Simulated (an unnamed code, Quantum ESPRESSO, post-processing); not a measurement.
Computed results, one entry a study.

```cif
data_in10p
_symmetry_space_group_name_H-M 'P 1'
_symmetry_Int_Tables_number 1
_cell_length_a 7.5000
_cell_length_b 7.5000
_cell_length_c 31.4662
_cell_angle_alpha 90.000
_cell_angle_beta 90.000
_cell_angle_gamma 90.000
_cell_volume 1769.97
loop_
_atom_site_label
_atom_site_type_symbol
_atom_site_fract_x
_atom_site_fract_y
_atom_site_fract_z
_atom_site_occupancy
In1 In 0.50000 0.50000 0.00000 1
In2 In 0.50000 0.50000 0.09375 1
In3 In 0.50000 0.50000 0.18750 1
In4 In 0.50000 0.50000 0.28125 1
In5 In 0.50000 0.50000 0.37501 1
P6 P 0.50000 0.50000 0.45312 1
In7 In 0.50000 0.50000 0.53124 1
In8 In 0.50000 0.50000 0.62499 1
In9 In 0.50000 0.50000 0.71875 1
In10 In 0.50000 0.50000 0.81250 1
In11 In 0.50000 0.50000 0.90625 1
_calc_subject 'In chain with one P atom in line: ballistic transmission'
_calc_method 'plane-wave DFT, PBE, GBRV ultrasoft pseudopotentials (and 3 further levels or steps)'
_calc_program 'Quantum ESPRESSO 7.5, the unnamed code and post-processing'
_calc_settings_of_one_run 'cutoff 34 Ry, smearing, Marzari-Vanderbilt smearing, smearing width 0.01 Ry, SCF threshold 1.00e-7 Ry, gbrv-pbe-1.5 potentials, 1×1×3 k-mesh, mpi ranks 2, pools 1, omp threads 1'
_calc_notes 'The geometry is as built, not relaxed, and the leads are short.'
_calc_conductance_from_t_at_the_fermi_level_a_cell '1.45 G₀'
_calc_lead_channels_per_spin '3.00'
_calc_the_same_conductance_by_dft '1.35 G₀'
```

Wall times in the study that this comes from, which may hold more runs than are used here (PBE, In10P, 11 atoms), on shared hosts:

| program | run | k-mesh | cutoff | hardware | wall time |
| --- | --- | --- | --- | --- | --- |
| unnamed code | SCF and transmission | 1×1×4 | 420 eV | 2 threads of Arm Neoverse N1 | 2.3 min |

Each time is that of one step. Some steps read the files of earlier runs, which need not all be listed here.

[Logs are printed without paths, hosts, clocks, repeated set-up lines and the standing remarks that a program may print on its own settings, such as how far it seeks lower states.]

[Hosts, paths, dates, database ids (printed as entryN), source tags and the programs' standing remarks are cut or masked in the printed files.]

[Maps of the electrostatic potential energy from the unnamed code leave out the sawtooth potential of an applied field or a dipole correction, so their vacuum need not be flat; planar profiles and work functions include it.]
